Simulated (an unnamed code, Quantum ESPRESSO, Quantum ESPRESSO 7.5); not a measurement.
**Charging 1T-SrClBr, 1 layer**

Aim: potential against charge for 1T-SrClBr, 1 layer facing a metal electrode, and the capacitance that follows.

Calculated with Quantum ESPRESSO 7.5; plane-wave DFT, PBE, GBRV ultrasoft pseudopotentials (geometry by the unnamed code with PAW datasets; geometry under PBE).

## 1. Starting point

The cell holds 3 atoms: 1 Br, 1 Sr and 1 Cl. Cell: a = 4.133 Å, b = 4.133 Å, c = 19.570 Å, α = 90.0°, β = 90.0°, γ = 120.0°. It derives from SrClBr. Vacuum lies along c.

This sheet is a model structure: its symmetry is held, and its stability is not tested here.

## 2. Geometry from the unnamed code

The geometry comes first, from a plane-wave PAW code, so that the later runs on this slab share one structure.

Input file input.yaml:

```yaml
crystal:
  lattice:
    - [4.133165, 0.0, 0.0]
    - [-2.0665825, 3.579425888, 0.0]
    - [0.0, 0.0, 19.5701222601]
  atoms:
    - { symbol: Br, position: [0.6666666667, 0.3333333333, 0.4087864089] }
    - { symbol: Sr, position: [0.0, 0.0, 0.5076838049] }
    - { symbol: Cl, position: [0.3333333333, 0.6666666667, 0.5912135911] }
kpoints:
  mp_grid: { grid: [6, 6, 1] }
hamiltonian:
  xc: pbe
scf:
  occupations: { method: fermi_dirac, width: 0.05 }
  convergence: { dr2_threshold: 1.0e-08 }
efield:
  axis: 3
  dipole_correction: true
  ramp_position: 0.97
  ramp_width: 0.04
relax:
  f_tol: 0.01
  cell: { fix: [c, alpha, beta] }
output:
  write_potential: true
  write_density: true
  volumetric_format: npy
```

Started as:

```
$ dft run input.yaml --threads 4 --pin off --max-ram 8192MiB --backend cpu --events-out ev --progress --plain --runs-dir out
```

Numbers of over 12 decimals in the logs are rounded to 6 here.

What it wrote:

```text
Warning: relax.cell: scf.convergence.dr2_threshold = 1e-8 eV is looser than the 3e-10 eV advised for a relaxation that steers and ends on the stress (1e-10 eV for each atom of the cell: 3). What an SCF threshold leaves in a stress goes as its square root, and in the free energy as the threshold itself, and one threshold admits the most on a small cell: [figures from the program's tests cut] Set scf.convergence.dr2_threshold to 3e-10 eV or tighter. The threshold is an SCF's pass mark: one that does not reach it within its budget of iterations ends unconverged, or closes short of it on a stop that the run arms, and scf.convergence.dr2_threshold's page says what that costs each kind of run
Engine: dft, aarch64-unknown-linux-gnu
Pseudopotentials: kind: paw
Pseudopotential: Br, paw, valence charge 7, recommended cutoff 420 eV (normal), Br.paw
Pseudopotential: Sr, paw, valence charge 10, recommended cutoff 420 eV (normal), Sr.paw
Pseudopotential: Cl, paw, valence charge 7, recommended cutoff 420 eV (normal), Cl.paw
Functional definition: PBE
  parameter kappa = 0.804
  parameter beta = 0.066725
  exchange = pbe_x(kappa = kappa, mu = beta*pi^2/3)
  correlation = pbe_c(beta = beta)
Crystal: 3 atoms, lattice volume = 289.527 Å³
Basis set: ecut = 420 eV, 5609 PW (Γ), exchange–correlation on 60×60×270 points (8 copies of the dense FFT grid, shifted against one another)
Bands: 16, of which v1, the nominal top of the filled ones, is band 12 counted from 1 (11 counted from 0)
Symmetry: 6 space group operations
Space group: P3m1 (ITA 156), of the structure as read, at distance tolerance 6.6e-5 Å
k-points: 7 of 36 (time reversal used)
Non-local potential: Br, projectors of the file, l = 0: 2, l = 1: 2, l = 2: 2
Non-local potential: Sr, projectors of the file, l = 0: 3, l = 1: 2, l = 2: 2
Non-local potential: Cl, projectors of the file, l = 0: 2, l = 1: 2, l = 2: 2
PAW form: soft (Blöchl's): semilocal exchange-correlation on the pseudo side does not see the compensation charge
PAW one-centre angular grid: Br, 110 points (default); XC on 64 Gauss nodes
PAW one-centre angular grid: Sr, 110 points (default); XC on 64 Gauss nodes
PAW one-centre angular grid: Cl, 110 points (default); XC on 64 Gauss nodes
Initial density: superposition of atomic densities (neutral atoms: chi_scale 0, normalization atom), corrected by the library's trained network
Initial wavefunctions: pseudopotential atomic-orbital guess
Functional: x = pbe(κ = 0.804, μ = 0.219515), c = pbe(β = 0.066725)
SCF iter   1: F=—  HF=-7413.511091 eV  |F-HF|=—  |Δ(HF+E_count)|=         —  Δρ=5.45e-4  dr2=6.89e-3  ethr=1.77e-3  p=0.035 e·Å  D=2.17e-2 V/Å  ΔV_dip=-0.42 eV  dr2_dipole=1.75e-5  V_vac-E_F(+/−)=4.83/5.25 eV  ⟨swp⟩=13.7  Hψ=1127  notcnv=0
efield: sawtooth ramp at fractional position 0.9700 (set: `efield.ramp_position`, or a place that a band, a saddle search or an elastic batch's reference lends), width 0.0400; the density the first Hamiltonian is built on has a dipole p = 0.035 e·Å; the dipole correction subtracts the counter field D = 2.17e-2 V/Å, which shifts the + side's vacuum level by -0.42 eV against the − side's; the planar-averaged density in the ramp window peaks in size at 3.7e-6 e/Å³
preconditioner: auto → Resta (q_TF=auto, 1.802 Å⁻¹)  ε∞=1.6  [insulator: Δε(μ)=4.510 eV  Ē_g=13.522 eV  σ=0.050 eV  W_gap=1.00  n_scr=28 (ndim 8)  ℏωp=10.2 eV  f_vac=0.645  D(μ)=0.00/eV (n_scr^D=0)  ε∞_Penn≈1.6  vacuum switching on, ρ_ref=1.3e-2 e/Å³]
SCF iter   2: F=—  HF=-7413.514868 eV  |F-HF|=—  |Δ(HF+E_count)|=   3.78e-3  Δρ=7.09e-4  dr2=5.10e-3  ethr=2.87e-5  p=0.036 e·Å  D=2.24e-2 V/Å  ΔV_dip=-0.44 eV  dr2_dipole=3.93e-5  V_vac-E_F(+/−)=4.97/5.41 eV  ⟨swp⟩=2.4  Hψ=273  notcnv=0
SCF iter   3: F=—  HF=-7413.513889 eV  |F-HF|=—  |Δ(HF+E_count)|=   9.79e-4  Δρ=2.99e-4  dr2=7.56e-4  ethr=2.13e-5  p=0.034 e·Å  D=2.10e-2 V/Å  ΔV_dip=-0.41 eV  dr2_dipole=5.91e-7  V_vac-E_F(+/−)=4.97/5.38 eV  ⟨swp⟩=2.3  Hψ=143  notcnv=0
SCF iter   4: F=—  HF=-7413.514525 eV  |F-HF|=—  |Δ(HF+E_count)|=   6.36e-4  Δρ=1.89e-4  dr2=3.42e-4  ethr=3.15e-6  p=0.034 e·Å  D=2.11e-2 V/Å  ΔV_dip=-0.41 eV  dr2_dipole=1.16e-5  V_vac-E_F(+/−)=5.00/5.41 eV  ⟨swp⟩=2.6  Hψ=224  notcnv=0
SCF iter   5: F=—  HF=-7413.514456 eV  |F-HF|=—  |Δ(HF+E_count)|=   6.85e-5  Δρ=7.68e-5  dr2=8.10e-5  ethr=1.43e-6  p=0.031 e·Å  D=1.97e-2 V/Å  ΔV_dip=-0.38 eV  dr2_dipole=1.67e-6  V_vac-E_F(+/−)=5.03/5.41 eV  ⟨swp⟩=2.0  Hψ=133  notcnv=0
SCF iter   6: F=—  HF=-7413.514447 eV  |F-HF|=—  |Δ(HF+E_count)|=   8.94e-6  Δρ=3.58e-5  dr2=1.71e-5  ethr=3.38e-7  p=0.032 e·Å  D=1.99e-2 V/Å  ΔV_dip=-0.39 eV  dr2_dipole=3.61e-8  V_vac-E_F(+/−)=5.03/5.42 eV  ⟨swp⟩=2.0  Hψ=125  notcnv=0
SCF iter   7: F=—  HF=-7413.514446 eV  |F-HF|=—  |Δ(HF+E_count)|=   1.85e-6  Δρ=1.48e-5  dr2=2.48e-6  ethr=7.13e-8  p=0.032 e·Å  D=1.99e-2 V/Å  ΔV_dip=-0.39 eV  dr2_dipole=2.51e-11  V_vac-E_F(+/−)=5.03/5.42 eV  ⟨swp⟩=2.0  Hψ=134  notcnv=0
SCF iter   8: F=—  HF=-7413.514501 eV  |F-HF|=—  |Δ(HF+E_count)|=   5.58e-5  Δρ=4.26e-6  dr2=1.61e-7  ethr=1.03e-8  p=0.032 e·Å  D=1.98e-2 V/Å  ΔV_dip=-0.39 eV  dr2_dipole=2.05e-9  V_vac-E_F(+/−)=5.04/5.42 eV  ⟨swp⟩=2.7  Hψ=200  notcnv=0
SCF iter   9: F=—  HF=-7413.514501 eV  |F-HF|=—  |Δ(HF+E_count)|=   3.66e-8  Δρ=1.38e-6  dr2=1.69e-8  ethr=6.69e-10  p=0.032 e·Å  D=1.98e-2 V/Å  ΔV_dip=-0.39 eV  dr2_dipole=7.46e-11  V_vac-E_F(+/−)=5.04/5.42 eV  ⟨swp⟩=2.1  Hψ=154  notcnv=0
SCF iter  10: F=-7413.514501 eV  HF=-7413.514501 eV  |F-HF|=2.73e-11  |Δ(HF+E_count)|=   5.51e-9  Δρ=1.84e-7  dr2=1.68e-10  ethr=4.17e-11  p=0.032 e·Å  D=1.98e-2 V/Å  ΔV_dip=-0.39 eV  dr2_dipole=3.72e-13  V_vac-E_F(+/−)=5.04/5.42 eV  ⟨swp⟩=10.6  Hψ=832  notcnv=0
SCF 1 converged in 10 iterations: F = -7413.514501 eV  dr2 = 1.68e-10
  greatest PAW one-centre occupation: 0.987 electrons in one spin orbital (limit 2), on the Sr atom at site 1 (counted from 0), in its partial waves of l = 0
relax step   1: F+E_penalty+E_count = -7413.51450122 eV  Δ(F+E_penalty+E_count) = +0.000e0 eV  max|allowed force component| = 5.212e-1 eV/Å  Δτ_max = 0.0000 Å  P = +0.364 GPa  Ω = 289.527 Å³  fix = [c, alpha, beta]  reactions: c -0.808 GPa  (10 SCF iters, accepted)
Crystal: 3 atoms, lattice volume = 310.361 Å³
Basis set: ecut = 420 eV, 6035 PW (Γ), exchange–correlation on 60×60×270 points (8 copies of the dense FFT grid, shifted against one another)
Initial density: handed on by an earlier stage of this run
Initial wavefunctions: those handed on with the density
[...]
SCF 3 converged in 7 iterations: F = -7413.758472 eV  dr2 = 4.20e-9
relax step   3: F+E_penalty+E_count = -7413.75847245 eV  Δ(F+E_penalty+E_count) = -6.646e-2 eV  max|allowed force component| = 1.331e-1 eV/Å  Δτ_max = 0.0853 Å  P = +0.280 GPa  Ω = 331.434 Å³  energy of the carried Pulay correction = -3.887e-4 eV  fix = [c, alpha, beta]  reactions: c +0.110 GPa  (7 SCF iters, accepted)
[...]
relax step   4: F+E_penalty+E_count = -7413.77272199 eV  Δ(F+E_penalty+E_count) = -1.425e-2 eV  max|allowed force component| = 4.737e-2 eV/Å  Δτ_max = 0.0498 Å  P = +0.067 GPa  Ω = 344.792 Å³  energy of the carried Pulay correction = -5.019e-4 eV  fix = [c, alpha, beta]  reactions: c +0.057 GPa  (7 SCF iters, accepted)
[...]
relax step   5: F+E_penalty+E_count = -7413.77233001 eV  Δ(F+E_penalty+E_count) = +3.920e-4 eV  max|allowed force component| = 9.437e-2 eV/Å  Δτ_max = 0.0195 Å  P = -0.039 GPa  Ω = 347.015 Å³  energy of the carried Pulay correction = -5.203e-4 eV  fix = [c, alpha, beta]  (6 SCF iters, rejected (line search))
[...]
relax step   6: F+E_penalty+E_count = -7413.77336720 eV  Δ(F+E_penalty+E_count) = -6.452e-4 eV  max|allowed force component| = 5.563e-3 eV/Å  Δτ_max = 0.0097 Å  P = +0.004 GPa  Ω = 345.751 Å³  energy of the carried Pulay correction = -5.099e-4 eV  fix = [c, alpha, beta]  reactions: c +0.001 GPa  (6 SCF iters, accepted)
Basis set: ecut = 420 eV, 6755 PW (Γ), exchange–correlation on 64×64×270 points (8 copies of the dense FFT grid, shifted against one another)
Initial wavefunctions: pseudopotential atomic-orbital guess (no wavefunctions were taken with the density)
iter 1 solved again at ethr=1.13e-6 eV; its pass at ethr=3.10e-3 eV (dr2=2.70e-4 eV) is discarded
SCF iter   1: F=—  HF=-7413.774065 eV  |F-HF|=—  |Δ(HF+E_count)|=         —  Δρ=6.81e-5  dr2=1.76e-6  ethr=1.13e-6  p=0.040 e·Å  D=2.10e-2 V/Å  ΔV_dip=-0.41 eV  dr2_dipole=7.68e-12  V_vac-E_F(+/−)=4.71/5.12 eV  ⟨swp⟩=4.0  Hψ=1473  notcnv=0
efield: sawtooth ramp at fractional position 0.9700 (set: `efield.ramp_position`, or a place that a band, a saddle search or an elastic batch's reference lends), width 0.0400; the density the first Hamiltonian is built on has a dipole p = 0.040 e·Å; the dipole correction subtracts the counter field D = 2.10e-2 V/Å, which shifts the + side's vacuum level by -0.41 eV against the − side's; the planar-averaged density in the ramp window peaks in size at 1.8e-7 e/Å³
preconditioner: auto → Resta (q_TF=auto, 1.749 Å⁻¹)  ε∞=1.5  [insulator: Δε(μ)=5.316 eV  Ē_g=13.503 eV  σ=0.050 eV  W_gap=1.00  n_scr=40 (ndim 8)  ℏωp=9.4 eV  f_vac=0.677  D(μ)=0.00/eV (n_scr^D=0)  ε∞_Penn≈1.5  vacuum switching on, ρ_ref=1.3e-2 e/Å³]
SCF iter   2: F=—  HF=-7413.774326 eV  |F-HF|=—  |Δ(HF+E_count)|=   2.61e-4  Δρ=3.48e-5  dr2=4.45e-7  ethr=7.34e-9  p=0.040 e·Å  D=2.10e-2 V/Å  ΔV_dip=-0.41 eV  dr2_dipole=2.23e-11  V_vac-E_F(+/−)=4.71/5.12 eV  ⟨swp⟩=2.6  Hψ=212  notcnv=0
SCF iter   3: F=—  HF=-7413.774384 eV  |F-HF|=—  |Δ(HF+E_count)|=   5.81e-5  Δρ=1.95e-6  dr2=2.08e-8  ethr=1.85e-9  p=0.040 e·Å  D=2.10e-2 V/Å  ΔV_dip=-0.41 eV  dr2_dipole=1.44e-10  V_vac-E_F(+/−)=4.71/5.12 eV  ⟨swp⟩=2.0  Hψ=177  notcnv=0
SCF iter   4: F=-7413.774384 eV  HF=-7413.774384 eV  |F-HF|=1.32e-9  |Δ(HF+E_count)|=   9.76e-8  Δρ=5.78e-7  dr2=3.23e-10  ethr=4.17e-11  p=0.040 e·Å  D=2.10e-2 V/Å  ΔV_dip=-0.41 eV  dr2_dipole=3.87e-12  V_vac-E_F(+/−)=4.71/5.12 eV  ⟨swp⟩=14.6  Hψ=982  notcnv=0
SCF 7 converged in 4 iterations: F = -7413.774384 eV  dr2 = 3.23e-10
relax step   7: F+E_penalty+E_count = -7413.77438397 eV  Δ(F+E_penalty+E_count) = -1.017e-3 eV  max|allowed force component| = 5.683e-3 eV/Å  Δτ_max = 0.0000 Å  P = +0.009 GPa  Ω = 345.751 Å³  fix = [c, alpha, beta]  reactions: c +0.001 GPa  stress off target by 1.21e-2 GPa on what of the cell is left free  SCF on the basis re-selected at this cell (its energy is not comparable with the rows above)  (4 SCF iters)
basis re-selected at this cell: Δ(F+E_penalty+E_count) = -1.017e-3 eV, ΔP = +0.005 GPa vs the last step (what re-selecting the basis moved, of the pressure what is left beyond the Pulay correction that the steps carried, after the strain that the cell walked since its last selection, with what the two solves' SCF thresholds leave and, on support functions, any second-order correction that the steps lacked; it is no measure of the basis error at this ecutwfc). The dense FFT grid was sized anew with the basis: this SCF ran on 32×32×135 points, the steps before it on 30×30×135, so part of this shift can come from that change (see relax.cell in the input reference). [rest of the remark cut]
WARN: The output density's exchange-correlation potential varies sharply where the density is thin. Do not read a vacuum level from v_tot or v_xc, or from such a field of the output density. On a cell that repeats whose density bears no net charge and no dipole along the vacuum's axis use v_es (v_loc + v_h of the components); under efield.dipole_correction with no amplitude use v_es + v_field, which holds any externa [...]
SCF converged after 4 iterations
Free energy (F): -7413.774384 eV
Harris-Foulkes:  -7413.774384 eV  (|F-HF|=1.32e-9)
Internal energy: -7413.774384 eV  (E = F + TS)
E sigma→0 (E₀):  -7413.774384 eV
Fermi energy:    -2.137046 eV
Dipole field:    D = 0.020976 V/Å  (p = 0.040080 e·Å, saw-weighted, corrected)
Work function:   Φ+ = 4.7072 eV   Φ− = 5.1177 eV
Levels:          The Fermi level and band energies are counted from a zero that moves with the ramp; work functions are not
--- Per-component energies (eV) ---
  E_band       = -329.543374
  E_kinetic    = 539.612411
  E_local      = -6992.218300  (includes V_loc(G=0)·N_el)
  E_nonlocal   = 300.693708
  E_hartree    = 3130.083595
  E_xc         = -545.697879
  E_vxc        = -388.480049  (∫ρ·V_xc dr)
  E_paw        = -5600.608974  (= ΣΔE_a)
  E_vpaw       = -49.190071  (= ΣTr[D̂ρ^β])
  E_aug_tail   = 0.000089  (compensation charges beyond the density's cutoff)
  E_efield     = 0.000420  (sawtooth field / dipole correction)
  E_vefield    = -0.128422  (∫n·V_field dr)
  E_ewald      = 1754.360546
  E_smearing   = -0.000000  (= −TS)
  E_closure    = -0.000000  (closes the sum)
  Σ components = -7413.774384   (vs F -7413.774384, Δ=0.00e0)
--- Forces (eV/Å), atoms counted from 1 ---
  atom   1  Br    -0.00000000    -0.00000000     0.00158961
  atom   2  Sr     0.00000000     0.00000000    -0.00568315
  atom   3  Cl     0.00000000     0.00000000     0.00409378
  max |Σ_I F_I| component: 2.46e-7 eV/Å
--- Stress (GPa, compression-positive) ---
        0.012147       0.000000      -0.000000
        0.000000       0.012147      -0.000000
       -0.000000      -0.000000       0.001374
  P = ⅓ Tr σ = 0.0086 GPa (0.086 kbar)
--- Band table (eV; the first three rows and the last of 7) ---
  k-point 0: bands = [... 8 lower, -6.0410, -4.9723, -4.8647, -4.8647, 0.4508, 1.5864, 1.5864, 1.8197]
  k-point 1: bands = [... 8 lower, -6.0076, -5.1480, -4.9368, -4.8776, 0.9321, 1.3774, 1.8864, 1.9361]
  k-point 2: bands = [... 8 lower, -5.9476, -5.3765, -5.0642, -4.9165, 0.9353, 2.0237, 2.3554, 2.5563]
  k-point 6: bands = [... 8 lower, -5.9002, -5.3596, -5.2574, -5.0680, 1.7216, 1.7459, 2.1476, 3.3324]
--- Relaxed structure (6 steps of the walk, 5 accepted, 1 SCFs on fresh bases) ---
  F+E_penalty+E_count = -7413.77438397 eV   max|allowed force component| = 5.683e-3 eV/Å   (the final SCF, on the basis selected at the relaxed cell)
  cell:  # Å, volume = 345.7514 Å³
    - [4.516686, 0, 0]
    - [-2.258343, 3.911565, 0]
    - [0, 0, 19.5701222601]
  atoms:
    - { symbol: Br, position: [0.666667, 0.333333, 0.424435] }
    - { symbol: Sr, position: [-2.277441317491125e-19, 0, 0.507034] }
    - { symbol: Cl, position: [0.333333, 0.666667, 0.576215] }
```

The job ended after 6.4 s (4 threads of Arm Neoverse V2, shared host; peak memory 0.54 GiB; 23 s of CPU time).

Relaxation path:

```
step  energy less that of the first step (eV)  largest force component (eV/Å)  pressure (GPa)  volume (Å³)
   1                                   0.0000                          0.5212            0.36       289.53
   2                                  -0.1775                          0.0746            0.60       310.36
   3                                  -0.2440                          0.1331            0.28       331.43
   4                                  -0.2582                          0.0474            0.07       344.79
   5                                  -0.2578                          0.0944           -0.04       347.02
   6                                  -0.2589                          0.0056            0.00       345.75
  7*                                  -0.2599                          0.0057            0.01       345.75
```

Relaxation steps marked * repeat the geometry before them on a plane-wave basis chosen anew for their cell, so energy and pressure can jump there. Relaxation step 5 was tried and not accepted.

```
cell as run  before  after  change
      a (Å)   4.133  4.517  +9.3 %
      b (Å)   4.133  4.517  +9.3 %
```

The atoms that moved most (Å, along periodic axes as changes of fractional coordinates times the final cell, across vacuum about the mean position):

```
atom     dx     dy      dz  length
 Br1  0.000  0.000   0.306   0.306
 Cl3  0.000  0.000  -0.294   0.294
 Sr2  0.000  0.000  -0.013   0.013
```

The relaxed structure:

```
Br Sr Cl
1.0
     4.51669    0.00000    0.00000
    -2.25834    3.91156    0.00000
     0.00000    0.00000   19.57012
Br Sr Cl
1 1 1
Cartesian
  2.2583 1.3039 8.3062
  0.0000 0.0000 9.9227
  0.0000 2.6077 11.2766
```

This step gave:

| Item | Value |
| --- | --- |
| free energy | -7413.7744 eV |
| Fermi energy | -2.137 eV |
| gap by band count | 5.315 eV |
| symmetry operations | 6 |
| dipole along the normal | 0.04008 e·Å |
| vacuum level at the upper face over a Fermi level inside the gap | 4.707 eV |
| vacuum level at the lower face over a Fermi level inside the gap | 5.118 eV |

(Continued in part 2 of 5.)

[Logs are printed without paths, hosts, clocks, repeated set-up lines and the standing remarks that a program may print on its own settings, such as how far it seeks lower states.]

[Hosts, paths, dates, database ids (printed as entryN), source tags and the programs' standing remarks are cut or masked in the printed files.]

[Maps of the electrostatic potential energy from the unnamed code leave out the sawtooth potential of an applied field or a dipole correction, so their vacuum need not be flat; planar profiles and work functions include it.]
